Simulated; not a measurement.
# Simulated STM of Pb(111)-c(4x2)-N, hcp site, part 3 of 3

Wanted: filled- and empty-state images of Pb(111)-c(4x2)-N, hcp site.

Plane-wave DFT, PBE-D3(BJ), built-in PAW (the session's first sound run).

So far, work function, upper face (eV): step 2 (relaxation) 4.13; step 3 (images and spectra) 4.12.

**4. The same run with other settings**

Level of this step: plane-wave DFT, PBE-D3(BJ), built-in PAW; Tersoff-Hamann images.

A run with a changed input: it repeats the earlier run that gave the images with kpoints.mp_grid.grid from [10, 10, 1] to [2, 3, 1]; its output block differs too.

input.yaml reads:

```yaml
crystal:
  lattice:
    - [7.0003571337, 0.0, 0.0]
    - [0.0, 6.0624871134, 0.0]
    - [0.0, 0.0, 26.4755971721]
  atoms:
    - { symbol: Pb, position: [0.0, 0.0, 0.3210503599] }
    - { symbol: Pb, position: [0.25, 0.5, 0.3210503599] }
    - { symbol: Pb, position: [0.5, 0.0, 0.3210503599] }
    - { symbol: Pb, position: [0.75, 0.5, 0.3210503599] }
    - { symbol: Pb, position: [0.0, 0.66666667, 0.4289944343] }
    - { symbol: Pb, position: [0.25, 0.16666667, 0.4289944343] }
    - { symbol: Pb, position: [0.5, 0.66666667, 0.4289944343] }
    - { symbol: Pb, position: [0.75, 0.16666667, 0.4289944343] }
    - { symbol: Pb, position: [0.0, 0.3288957273, 0.535733706] }
    - { symbol: Pb, position: [0.2541516582, 0.8383153008, 0.5419828423] }
    - { symbol: Pb, position: [0.5, 0.3341065297, 0.5344868085] }
    - { symbol: Pb, position: [0.7458483418, 0.8383153008, 0.5419828423] }
    - { symbol: Pb, position: [0.0, -0.0002971487, 0.6439815682] }
    - { symbol: Pb, position: [0.2343027941, 0.4886780776, 0.6471069097] }
    - { symbol: Pb, position: [0.5, -0.0109709215, 0.6563307386] }
    - { symbol: Pb, position: [0.7656972059, 0.4886780776, 0.6471069097] }
    - { symbol: "N", position: [0.5, 0.3452787012, 0.6786506519] }
kpoints:
  mp_grid: { grid: [2, 3, 1] }
hamiltonian:
  xc: pbe
  dispersion: d3bj
scf:
  occupations: { method: fermi_dirac, width: 0.05 }
  convergence: { dr2_threshold: 1.0e-09 }
  n_extra_bands: 33
efield:
  axis: 3
  dipole_correction: true
  ramp_position: 0.97
  ramp_width: 0.06
output:
  band_densities: [{ e_range: [-0.7, 0] }, { e_range: [0, 0.7] }]
  write_potential: true
  write_density: true
  volumetric_format: npy
```

The run is started by

```bash
$ dft run input.yaml --threads 4 --pin off --max-ram 6144MiB --backend cpu --events-out ev --progress --plain --runs-dir out
```

Numbers of over 12 decimals in the logs are rounded to 6 here.

Log:

```text
[...]
Crystal: 17 atoms, lattice volume = 1123.613 Å³
Basis set: ecut = 420 eV, 21947 PW (Γ)
Bands: 148, of which v1, the nominal top of the filled ones, is band 115 counted from 1 (114 counted from 0)
Symmetry: 2 space group operations
[...]
k-points: 4 of 6 (time reversal used)
[...]
SCF iter   1: F=—  HF=-190888.386576 eV  |F-HF|=—  |Δ(HF+E_count)|=         —  Δρ=1.74e-3  dr2=1.62e-1  ethr=1.77e-3  p=-0.067 e·Å  D=-1.08e-2 V/Å  ΔV_dip=0.29 eV  dr2_dipole=5.01e-2  V_vac-E_F(+/−)=3.99/3.71 eV  ⟨swp⟩=8.0  Hψ=2509  notcnv=0  defer=42
[...]
SCF iter  10: F=-190888.376224 eV  HF=-190888.376224 eV  |F-HF|=2.33e-10  |Δ(HF+E_count)|=  8.44e-10  Δρ=1.10e-7  dr2=1.54e-10  ethr=1.00e-12  p=-0.072 e·Å  D=-1.16e-2 V/Å  ΔV_dip=0.31 eV  dr2_dipole=2.44e-12  V_vac-E_F(+/−)=4.05/3.74 eV  ⟨swp⟩=15.2  Hψ=3142  notcnv=0
SCF 1 converged in 10 iterations: F = -190888.376224 eV  dr2 = 1.54e-10
[...]
WARN: The output density's exchange-correlation potential varies sharply where the density is thin. Do not read a vacuum level from v_tot or v_xc, or from such a field of the output density. On a cell that repeats whose density bears no net charge and no dipole along the vacuum's axis use v_es (v_loc + v_h of the components); under efield.dipole_correction with no amplitude use v_es + v_field, which holds any externa [...]
SCF converged after 10 iterations
Free energy (F): -190888.376224 eV
[...]
Internal energy: -190888.335891 eV  (E = F + TS)
E sigma→0 (E₀):  -190888.356057 eV
Entropy (-TS):   -0.040333 eV (-2.373 meV/atom)
Fermi energy:    2.605980 eV
Dipole field:    D = -0.011612 V/Å  (p = -0.072102 e·Å, saw-weighted, corrected)
Work function:   Φ+ = 4.0503 eV   Φ− = 3.7429 eV
[...]
--- Band table (eV) ---
  k-point 0: bands = [... 111 lower, 1.4591, 1.5271, 2.0374, 2.1931, 2.9592, 3.1898, 3.2771, 3.3288, ... 29 higher]
  k-point 1: bands = [... 111 lower, 1.7836, 2.3463, 2.7392, 2.9828, 3.2939, 3.3917, 3.6837, 3.8730, ... 29 higher]
  k-point 2: bands = [... 111 lower, 1.8264, 1.9739, 2.1577, 2.2089, 2.7811, 2.8958, 3.2263, 3.4727, ... 29 higher]
  k-point 3: bands = [... 111 lower, 1.9238, 2.1478, 2.3792, 2.4110, 2.6152, 3.0752, 3.2748, 3.3422, ... 29 higher]
--- Band densities, each state counted as filled ---
  window                                       electrons  max residual (eV)  cut levels
  e_range: [-0.7, 0]                            5.000000             2.4e-6           0
  e_range: [0, 0.7]                             6.000000             3.5e-5           0
```

Wall time 37 s (4 threads of Arm Neoverse V1, shared host); peak memory 2.7 GiB.

```tsv
quantity	this run	earlier run	difference
work function, upper face (eV)	4.050	4.118	-0.068
work function, lower face (eV)	3.743	3.809	-0.066
dipole along the normal (e·Å)	-0.07210	-0.07242	3.2e-4
decay constant at -0.7 V (Å⁻¹)	1.194	1.228	-0.034
corrugation at -0.7 V, setpoint from 2.5 Å (Å)	0.7473	0.5618	0.19
decay constant at +0.7 V (Å⁻¹)	1.108	1.096	0.013
corrugation at +0.7 V, setpoint from 2.5 Å (Å)	1.087	0.5713	0.52
```

What moves beyond 0.01 in its unit (for the dipole 0.5 % and 5e-5 e·Å, for corrugations under 0.1 Å a tenth of their size): corrugation at +0.7 V, setpoint from 2.5 Å (+0.515 Å), corrugation at -0.7 V, setpoint from 2.5 Å (+0.186 Å), work function, upper face (-0.0678 eV), work function, lower face (-0.0665 eV) and decay constant at -0.7 V (-0.0336 Å⁻¹), among others.

The change shows in the results, which are not taken further.

**5. Varying the input**

An input spoilt on purpose, to show how the run answers: it repeats the earlier run that gave the images with crystal.atoms from atoms to Atoms, and scf.max_iter set to 80; its output block differs too.

Edit input.yaml of step 4 so:

```diff
@@ -5,3 +5,3 @@
     - [0.0, 0.0, 26.4755971721]
-  atoms:
+  Atoms:
     - { symbol: Pb, position: [0.0, 0.0, 0.3210503599] }
@@ -24,3 +24,3 @@
 kpoints:
-  mp_grid: { grid: [2, 3, 1] }
+  mp_grid: { grid: [10, 10, 1] }
 hamiltonian:
@@ -32,2 +32,3 @@
   n_extra_bands: 33
+  max_iter: 80
 efield:
```

Log:

```text
Error: YAML parse error: error: line 6 column 3: unknown field `Atoms`, expected one of checkpoint, saddle_side, structure_sha256, lattice, periodic, space_group, setting, atoms, reduce_to_primitive, conventional_axes, supercell, defects, symmetry, host
 --> <input>:6:3
  |
4 |     - [0.0, 6.0624871134, 0.0]
5 |     - [0.0, 0.0, 26.4755971721]
6 |   Atoms:
  |   ^ unknown field `Atoms`, expected one of checkpoint, saddle_side, structure_sha256, lattice, periodic, space_group, setting, atoms, reduce_to_primitive, conventional_axes, supercell, defects, symmetry, host
7 |     - { symbol: Pb, position: [0.0, 0.0, 0.3210503599] }
8 |     - { symbol: Pb, position: [0.25, 0.5, 0.3210503599] }
  |
```

Wall time 0.02 s (4 threads); peak memory 0.019 GiB.

The input was rejected at the start.

The program's message: “Error: YAML parse error: error: line 6 column 3: unknown field `Atoms`, expected one of checkpoint, saddle_side, structure_sha256, lattice, periodic, space_group, setting, atoms, reduce_to_primitive, …”

A key was misspelt on purpose.

**6. Outcome**

```yaml
work_function: 4.12 eV
filled_states_sample_bias_minus_0p2_v_setpoint_the_mean_density_at_2p5_a: corrugation 0.49 Å, highest over Pb
filled_states_sample_bias_minus_0p2_v_setpoint_the_mean_density_at_4_a: corrugation 0.31 Å, highest 2.0 Å off the nearest upper atom (Pb)
filled_states_sample_bias_minus_0p7_v_setpoint_the_mean_density_at_2p5_a: corrugation 0.56 Å, highest over N
filled_states_sample_bias_minus_0p7_v_setpoint_the_mean_density_at_4_a: corrugation 0.32 Å, highest over Pb
filled_states_sample_bias_minus_1p5_v_setpoint_the_mean_density_at_2p5_a: corrugation 0.43 Å, highest over N
filled_states_sample_bias_minus_1p5_v_setpoint_the_mean_density_at_4_a: corrugation 0.22 Å, highest 0.8 Å off the nearest upper atom (Pb)
empty_states_sample_bias_plus_0p2_v_setpoint_the_mean_density_at_2p5_a: corrugation 0.73 Å, highest 0.7 Å off the nearest upper atom (Pb)
empty_states_sample_bias_plus_0p2_v_setpoint_the_mean_density_at_4_a: corrugation 0.59 Å, highest 1.0 Å off the nearest upper atom (Pb)
empty_states_sample_bias_plus_0p7_v_setpoint_the_mean_density_at_2p5_a: corrugation 0.57 Å, highest over Pb
empty_states_sample_bias_plus_0p7_v_setpoint_the_mean_density_at_4_a: corrugation 0.36 Å, highest over Pb
empty_states_sample_bias_plus_1p5_v_setpoint_the_mean_density_at_2p5_a: corrugation 0.67 Å, highest over Pb
empty_states_sample_bias_plus_1p5_v_setpoint_the_mean_density_at_4_a: corrugation 0.49 Å, highest over Pb
```

In words: The bright spots lie over Pb or, by bias and height, over a site between the upper atoms or, by bias and height, over N or, by bias and height, over a point to the side of Pb in the filled states and over a point to the side of Pb or, by bias and height, over Pb in the empty states, with corrugations from 0.22 to 0.73 Å. Between 3 and 5 Å the density falls as exp(−2κz) with κ from 0.96 to 1.23 Å⁻¹, so the current drops by a factor of 6.8 to 12 per ångström. The Tersoff-Hamann model takes an s-wave tip and leaves out forces between tip and sample. Images nearer than 3 Å are at the edge of what it can describe. The in-plane cell was held at the value typed in, not relaxed. Spin-orbit coupling is left out, which matters for the bands of elements this heavy.

[Logs are printed without paths, hosts, clocks, repeated set-up lines and the standing remarks that a program may print on its own settings, such as how far it seeks lower states.]

[Hosts, paths, dates, database ids (printed as entryN), source tags and the programs' standing remarks are cut or masked in the printed files.]
